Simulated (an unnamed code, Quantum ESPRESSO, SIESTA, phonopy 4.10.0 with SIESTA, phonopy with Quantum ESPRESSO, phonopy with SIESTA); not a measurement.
# BaBe (Pm-3m): what a setting does to phonons from forces, part 2 of 3

Wanted: convergence of finite-displacement phonons of BaBe (Pm-3m).

Quantum ESPRESSO 7.5; DFT PBE, plane waves, GBRV ultrasoft pseudopotentials (first level; the others are named where they enter).

So far, highest optical zone-centre mode (no LO-TO term) (cm⁻¹): step 5 (force constants by phonopy, Quantum ESPRESSO PBE (own cell)) 248; step 7 (from forces to phonons, shift 0.02 Å) 365.

The structure was built from a prototype and need not be the compound's stable phase.

### Step 10. From forces to phonons, shift 0.001 Å

Level of this step: DFT PBE, numerical atomic orbitals (DZ), PseudoDojo norm-conserving pseudopotentials converted to PSML (phonopy 4.10.0 with SIESTA).

File phonons.py:

```python
import numpy as np
import phonopy

ph = phonopy.load('phonopy_disp.yaml', produce_fc=False, is_nac=False)
f = np.load('forces.npy')
ph.forces = f - f.mean(axis=1, keepdims=True)
ph.produce_force_constants()
ph.symmetrize_force_constants()
ph.run_qpoints([[0, 0, 0]])
print('THz', np.round(ph.qpoints.frequencies[0], 3))
ph.set_irreps([0, 0, 0], degeneracy_tolerance=0.05)
ph.show_irreps()
```

Command:

```
python phonons.py
```

Output:

```text
THz [-0.    -0.     0.    10.906 10.906 10.906]

-------------------------------
  Irreducible representations
-------------------------------
q-point: [0. 0. 0.]
Point group: m-3m
Point group at q-point: m-3m

Original rotation matrices:

     1         2         3         4         5         6
 --------  --------  --------  --------  --------  --------
  1  0  0  -1  0  0   0 -1  0   0  1  0  -1  0  0   1  0  0
  0  1  0   0 -1  0   1  0  0  -1  0  0   0 -1  0   0  1  0
  0  0  1   0  0 -1   0  0  1   0  0 -1   0  0  1   0  0 -1

     7         8         9        10        11        12
 --------  --------  --------  --------  --------  --------
[...]
13        14        15        16        17        18
 --------  --------  --------  --------  --------  --------
[...]
37        38        39        40        41        42
[...]
43        44        45        46        47        48
[...]
Transformation matrix:

 1.000  0.000  0.000
 0.000  1.000  0.000
 0.000  0.000  1.000

[...]
C4        S4       C4^2       sgh       C2        sgd
[...]
C4^2       sgh       C2        sgd       C3        S6
[...]
C2        sgd       C3        S6        C4        S4
[...]
C3        S6        C2        sgd       C3        S6
[...]
C4        S4        C3        S6        C4        S4
[...]
C3        S6        C2        sgd       C3        S6
 --------  --------  --------  --------  --------  --------
[...]
C2        sgd       C3        S6        C4        S4
 --------  --------  --------  --------  --------  --------
[...]
0  0 -1   0  0  1   0  0 -1   0  0  1   0  0 -1   0  0  1
  0 -1  0   0  1  0  -1  0  0   1  0  0   0  1  0   0 -1  0

Character table:

  1 (  -0.000): T1u
    ( 3,   0.0) ( 3, 180.0) ( 1,   0.0) ( 1, 180.0) ( 1, 180.0) ( 1,   0.0)
    ( 1,   0.0) ( 1, 180.0) ( 1, 180.0) ( 1,   0.0) ( 1, 180.0) ( 1,   0.0)
    ( 1, 180.0) ( 1,   0.0) ( 1, 180.0) ( 1,   0.0) ( 0,   0.0) ( 0,   0.0)
[...]
4 (  10.906): T1u
[...]
( 0,   0.0) ( 0,   0.0) ( 1, 180.0) ( 1,   0.0) ( 0,   0.0) ( 0,   0.0)
    ( 1, 180.0) ( 1,   0.0) ( 0,   0.0) ( 0,   0.0) ( 1,   0.0) ( 1, 180.0)
```

The highest optical mode goes from 248 cm⁻¹ in the first run to 364 cm⁻¹ in the same cell.

### Step 11. The two compared: Quantum ESPRESSO PBE GBRV ultrasoft 45 (own cell) and SIESTA PBE DZ, shift 0.001 A

Numbers from this step:

| Item | Value |
| --- | --- |
| root-mean-square difference | 115.9 cm⁻¹ |
| largest difference | 115.9 cm⁻¹ |

Optical modes, paired by symmetry label. Frequencies side by side, by row:

```tsv
q (reciprocal lattice)	mode	Quantum ESPRESSO PBE GBRV ultrasoft 45 (own cell) (cm⁻¹)	SIESTA PBE DZ, shift 0.001 A (cm⁻¹)
0 0 0	4	247.9	363.8
0 0 0	5	247.9	363.8
0 0 0	6	247.9	363.8
```

The largest difference on the solved modes is 115.9 cm⁻¹, 47 % of the first level's highest frequency, on a mode that goes from 248 to 364 cm⁻¹.

### Step 12. Forces on displaced atoms, shift 0.005 Å

File forces.py:

```python
import os
import numpy as np
from ase.io import read, write
from ase.units import Rydberg
from ase.calculators.siesta import Siesta
from ase.calculators.siesta.parameters import Species
from glob import glob

def calculator(label):
    return Siesta(label='siesta', directory=label, command='mpirun -n 4 siesta < PREFIX.fdf > PREFIX.out', xc='PBE', basis_set='DZ',
                  energy_shift=0.002 * Rydberg, mesh_cutoff=800 * Rydberg, spin='non-polarized', pseudo_path=os.path.abspath('pseudo'), symlink_pseudos=True,
                  species=[Species(symbol=e, basis_set='DZ', pseudopotential=e + '.psml') for e in ['Ba', 'Be']],
                  fdf_arguments={'kgrid.MonkhorstPack': ['10 0 0 0.0', '0 10 0 0.0', '0 0 10 0.0'], 'SCF.DM.Tolerance': 1e-6, 'MaxSCFIterations': 200, 'SCF.MustConverge': True,
                                 'ElectronicTemperature': '0.1 eV', 'SCF.Mixer.Weight': 0.2, 'SCF.Mixer.History': 8, 'Diag.ParallelOverK': True, 'PAO.Polarization.NonPerturbative': True,
                                 'Grid.CellSampling': ['0.5 0.5 0.0', '0.5 0.0 0.5', '0.0 0.5 0.5']})

forces = []
for name in sorted(glob('POSCAR-*')):
    atoms = read(name, format='vasp')
    atoms.calc = calculator(name.replace('POSCAR', 'disp'))
    forces.append(atoms.get_forces())
    print(name, 'energy', round(atoms.get_potential_energy(), 6), 'eV  largest force', round(float(abs(forces[-1]).max()), 5), 'eV/A', flush=True)
np.save('forces.npy', np.array(forces))
```

File POSCAR:

```
Ba Be
 1.0000000000000000
     3.9527833999999999    0.0000000000000000    0.0000000000000000
     0.0000000000000000    3.9527833999999999    0.0000000000000000
     0.0000000000000000    0.0000000000000000    3.9527833999999999
 Ba  Be 
   1   1
Direct
  0.0000000000000000  0.0000000000000000  0.0000000000000000
  0.4999999999999999  0.4999999999999999  0.4999999999999999
```

File displace.py:

```python
import phonopy
from phonopy.interface.calculator import read_crystal_structure, write_supercells_with_displacements

cell, info = read_crystal_structure('POSCAR', interface_mode='vasp')
ph = phonopy.Phonopy(cell, supercell_matrix=[1, 1, 1], primitive_matrix='P')
ph.generate_displacements(distance=0.005)
write_supercells_with_displacements('vasp', ph.supercell, ph.supercells_with_displacements)
ph.save('phonopy_disp.yaml')
print(len(ph.supercells_with_displacements), 'displaced supercells of', len(ph.supercell), 'atoms')
```

Command:

```
python displace.py
python forces.py
```

Output:

```text
POSCAR-001 energy -1134.014951 eV  largest force 0.02004 eV/A
POSCAR-002 energy -1134.01495 eV  largest force 0.02004 eV/A
```

The largest force component is 0.020 eV/Å.

### Step 13. Force constants by phonopy, shift 0.005 Å

phonons.py is that of step 10.

Command:

```
python phonons.py
```

Output:

```text
THz [-0.    -0.    -0.    10.756 10.756 10.756]

-------------------------------
  Irreducible representations
-------------------------------
q-point: [0. 0. 0.]
Point group: m-3m
Point group at q-point: m-3m

Original rotation matrices:

     1         2         3         4         5         6
 --------  --------  --------  --------  --------  --------
  1  0  0  -1  0  0   0 -1  0   0  1  0  -1  0  0   1  0  0
  0  1  0   0 -1  0   1  0  0  -1  0  0   0 -1  0   0  1  0
  0  0  1   0  0 -1   0  0  1   0  0 -1   0  0  1   0  0 -1

     7         8         9        10        11        12
 --------  --------  --------  --------  --------  --------
[...]
13        14        15        16        17        18
 --------  --------  --------  --------  --------  --------
[...]
37        38        39        40        41        42
[...]
43        44        45        46        47        48
[...]
Transformation matrix:

 1.000  0.000  0.000
 0.000  1.000  0.000
 0.000  0.000  1.000

[...]
C4        S4       C4^2       sgh       C2        sgd
[...]
C4^2       sgh       C2        sgd       C3        S6
[...]
C2        sgd       C3        S6        C4        S4
[...]
C3        S6        C2        sgd       C3        S6
[...]
C4        S4        C3        S6        C4        S4
[...]
C3        S6        C2        sgd       C3        S6
 --------  --------  --------  --------  --------  --------
[...]
C2        sgd       C3        S6        C4        S4
 --------  --------  --------  --------  --------  --------
[...]
0  0 -1   0  0  1   0  0 -1   0  0  1   0  0 -1   0  0  1
  0 -1  0   0  1  0  -1  0  0   1  0  0   0  1  0   0 -1  0

Character table:

  1 (  -0.000): T1u
    ( 3,   0.0) ( 3, 180.0) ( 1,   0.0) ( 1, 180.0) ( 1, 180.0) ( 1,   0.0)
    ( 1,   0.0) ( 1, 180.0) ( 1, 180.0) ( 1,   0.0) ( 1, 180.0) ( 1,   0.0)
    ( 1, 180.0) ( 1,   0.0) ( 1, 180.0) ( 1,   0.0) ( 0,   0.0) ( 0,   0.0)
[...]
4 (  10.756): T1u
[...]
( 0,   0.0) ( 0,   0.0) ( 1, 180.0) ( 1,   0.0) ( 0,   0.0) ( 0,   0.0)
    ( 1, 180.0) ( 1,   0.0) ( 0,   0.0) ( 0,   0.0) ( 1,   0.0) ( 1, 180.0)
```

The highest optical mode goes from 248 cm⁻¹ in the first run to 359 cm⁻¹ in the same cell.

### Step 14. Side by side: Quantum ESPRESSO PBE GBRV ultrasoft 45 (own cell) and SIESTA PBE DZ, shift 0.005 A

Worked out from the results:

```yaml
root_mean_square_difference: 110.9 cm⁻¹
largest_difference: 110.9 cm⁻¹
```

Optical modes, paired by symmetry label. Frequencies side by side, by row:

```tsv
q (reciprocal lattice)	mode	Quantum ESPRESSO PBE GBRV ultrasoft 45 (own cell) (cm⁻¹)	SIESTA PBE DZ, shift 0.005 A (cm⁻¹)
0 0 0	4	247.9	358.8
0 0 0	5	247.9	358.8
0 0 0	6	247.9	358.8
```

The largest difference on the solved modes is 110.9 cm⁻¹, 45 % of the first level's highest frequency, on a mode that goes from 248 to 359 cm⁻¹.

### Step 15. Displaced cells, shift 0.05 Å

forces.py is that of step 12.

POSCAR is that of step 12.

Changes to displace.py since step 12:

```diff
@@ -5,3 +5,3 @@
 ph = phonopy.Phonopy(cell, supercell_matrix=[1, 1, 1], primitive_matrix='P')
-ph.generate_displacements(distance=0.005)
+ph.generate_displacements(distance=0.05)
 write_supercells_with_displacements('vasp', ph.supercell, ph.supercells_with_displacements)
```

Command:

```
python displace.py
python forces.py
```

Output:

```text
POSCAR-001 energy -1134.009549 eV  largest force 0.23128 eV/A
POSCAR-002 energy -1134.009549 eV  largest force 0.23124 eV/A
```

The largest force component is 0.23 eV/Å.

### Step 16. Force constants by phonopy, shift 0.05 Å

phonons.py is that of step 13.

Command:

```
python phonons.py
```

Output:

```text
THz [-0.   -0.   -0.   11.56 11.56 11.56]

-------------------------------
  Irreducible representations
-------------------------------
q-point: [0. 0. 0.]
Point group: m-3m
Point group at q-point: m-3m

Original rotation matrices:

     1         2         3         4         5         6
 --------  --------  --------  --------  --------  --------
  1  0  0  -1  0  0   0 -1  0   0  1  0  -1  0  0   1  0  0
  0  1  0   0 -1  0   1  0  0  -1  0  0   0 -1  0   0  1  0
  0  0  1   0  0 -1   0  0  1   0  0 -1   0  0  1   0  0 -1

     7         8         9        10        11        12
 --------  --------  --------  --------  --------  --------
[...]
13        14        15        16        17        18
 --------  --------  --------  --------  --------  --------
[...]
37        38        39        40        41        42
[...]
43        44        45        46        47        48
[...]
Transformation matrix:

 1.000  0.000  0.000
 0.000  1.000  0.000
 0.000  0.000  1.000

Rotation matrices after transformation matrix:

[...]
C4        S4       C4^2       sgh       C2        sgd
[...]
C4^2       sgh       C2        sgd       C3        S6
[...]
C2        sgd       C3        S6        C4        S4
[...]
C3        S6        C2        sgd       C3        S6
[...]
C4        S4        C3        S6        C4        S4
[...]
C3        S6        C2        sgd       C3        S6
 --------  --------  --------  --------  --------  --------
[...]
C2        sgd       C3        S6        C4        S4
 --------  --------  --------  --------  --------  --------
[...]
0  0 -1   0  0  1   0  0 -1   0  0  1   0  0 -1   0  0  1
  0 -1  0   0  1  0  -1  0  0   1  0  0   0  1  0   0 -1  0

Character table:

  1 (  -0.000): T1u
    ( 3,   0.0) ( 3, 180.0) ( 1,   0.0) ( 1, 180.0) ( 1, 180.0) ( 1,   0.0)
    ( 1,   0.0) ( 1, 180.0) ( 1, 180.0) ( 1,   0.0) ( 1, 180.0) ( 1,   0.0)
    ( 1, 180.0) ( 1,   0.0) ( 1, 180.0) ( 1,   0.0) ( 0,   0.0) ( 0,   0.0)
[...]
4 (  11.560): T1u
[...]
( 0,   0.0) ( 0,   0.0) ( 1, 180.0) ( 1,   0.0) ( 0,   0.0) ( 0,   0.0)
    ( 1, 180.0) ( 1,   0.0) ( 0,   0.0) ( 0,   0.0) ( 1,   0.0) ( 1, 180.0)
```

The highest optical mode goes from 248 cm⁻¹ in the first run to 386 cm⁻¹ in the same cell.

### Step 17. Side by side: Quantum ESPRESSO PBE GBRV ultrasoft 45 (own cell) and SIESTA PBE DZ, shift 0.05 A

Numbers from this step:

```
root-mean-square difference : 137.7 cm⁻¹
largest difference          : 137.7 cm⁻¹
```

Optical modes, paired by symmetry label. Frequencies side by side, by row:

```tsv
q (reciprocal lattice)	mode	Quantum ESPRESSO PBE GBRV ultrasoft 45 (own cell) (cm⁻¹)	SIESTA PBE DZ, shift 0.05 A (cm⁻¹)
0 0 0	4	247.9	385.6
0 0 0	5	247.9	385.6
0 0 0	6	247.9	385.6
```

The largest difference on the solved modes is 137.7 cm⁻¹, 56 % of the first level's highest frequency, on a mode that goes from 248 to 386 cm⁻¹.

### Step 18. Forces on displaced atoms, shift 0.1 Å

forces.py is that of step 15.

POSCAR is that of step 15.

Changes to displace.py since step 15:

```diff
@@ -5,3 +5,3 @@
 ph = phonopy.Phonopy(cell, supercell_matrix=[1, 1, 1], primitive_matrix='P')
-ph.generate_displacements(distance=0.05)
+ph.generate_displacements(distance=0.1)
 write_supercells_with_displacements('vasp', ph.supercell, ph.supercells_with_displacements)
```

Command:

```
python displace.py
python forces.py
```

Output:

```text
POSCAR-001 energy -1133.992314 eV  largest force 0.50915 eV/A
POSCAR-002 energy -1133.992312 eV  largest force 0.50903 eV/A
```

The largest force component is 0.51 eV/Å.

### Step 19. From forces to phonons, shift 0.1 Å

phonons.py is that of step 16.

Command:

```
python phonons.py
```

Output:

```text
THz [ 0.     0.     0.    12.129 12.129 12.129]

-------------------------------
  Irreducible representations
-------------------------------
q-point: [0. 0. 0.]
Point group: m-3m
Point group at q-point: m-3m

Original rotation matrices:

     1         2         3         4         5         6
 --------  --------  --------  --------  --------  --------
  1  0  0  -1  0  0   0 -1  0   0  1  0  -1  0  0   1  0  0
  0  1  0   0 -1  0   1  0  0  -1  0  0   0 -1  0   0  1  0
  0  0  1   0  0 -1   0  0  1   0  0 -1   0  0  1   0  0 -1

     7         8         9        10        11        12
 --------  --------  --------  --------  --------  --------
[...]
13        14        15        16        17        18
 --------  --------  --------  --------  --------  --------
[...]
37        38        39        40        41        42
[...]
43        44        45        46        47        48
[...]
Transformation matrix:

 1.000  0.000  0.000
 0.000  1.000  0.000
 0.000  0.000  1.000

[...]
C4        S4       C4^2       sgh       C2        sgd
[...]
C4^2       sgh       C2        sgd       C3        S6
[...]
C2        sgd       C3        S6        C4        S4
[...]
C3        S6        C2        sgd       C3        S6
[...]
C4        S4        C3        S6        C4        S4
[...]
C3        S6        C2        sgd       C3        S6
 --------  --------  --------  --------  --------  --------
[...]
C2        sgd       C3        S6        C4        S4
 --------  --------  --------  --------  --------  --------
[...]
0  0 -1   0  0  1   0  0 -1   0  0  1   0  0 -1   0  0  1
  0 -1  0   0  1  0  -1  0  0   1  0  0   0  1  0   0 -1  0

Character table:

  1 (  -0.000): T1u
    ( 3,   0.0) ( 3, 180.0) ( 1,   0.0) ( 1, 180.0) ( 1, 180.0) ( 1,   0.0)
    ( 1,   0.0) ( 1, 180.0) ( 1, 180.0) ( 1,   0.0) ( 1, 180.0) ( 1,   0.0)
    ( 1, 180.0) ( 1,   0.0) ( 1, 180.0) ( 1,   0.0) ( 0,   0.0) ( 0,   0.0)
[...]
4 (  12.129): T1u
[...]
( 0,   0.0) ( 0,   0.0) ( 1, 180.0) ( 1,   0.0) ( 0,   0.0) ( 0,   0.0)
    ( 1, 180.0) ( 1,   0.0) ( 0,   0.0) ( 0,   0.0) ( 1,   0.0) ( 1, 180.0)
```

The highest optical mode goes from 248 cm⁻¹ in the first run to 405 cm⁻¹ in the same cell.

### Step 20. Side by side: Quantum ESPRESSO PBE GBRV ultrasoft 45 (own cell) and SIESTA PBE DZ, shift 0.1 A

Numbers from this step:

* root-mean-square difference: 156.7 cm⁻¹
* largest difference: 156.7 cm⁻¹

Optical modes, paired by symmetry label. Frequencies side by side, by row:

```tsv
q (reciprocal lattice)	mode	Quantum ESPRESSO PBE GBRV ultrasoft 45 (own cell) (cm⁻¹)	SIESTA PBE DZ, shift 0.1 A (cm⁻¹)
0 0 0	4	247.9	404.6
0 0 0	5	247.9	404.6
0 0 0	6	247.9	404.6
```

The largest difference on the solved modes is 156.7 cm⁻¹, 63 % of the first level's highest frequency, on a mode that goes from 248 to 405 cm⁻¹.

[end of part 2 of 3]

[Host names and launcher messages were left out of these logs when they were recorded.]

[Logs are printed without paths, hosts, clocks, repeated set-up lines and the standing remarks that a program may print on its own settings, such as how far it seeks lower states.]

[Hosts, paths, dates, database ids (printed as entryN), source tags and the programs' standing remarks are cut or masked in the printed files.]
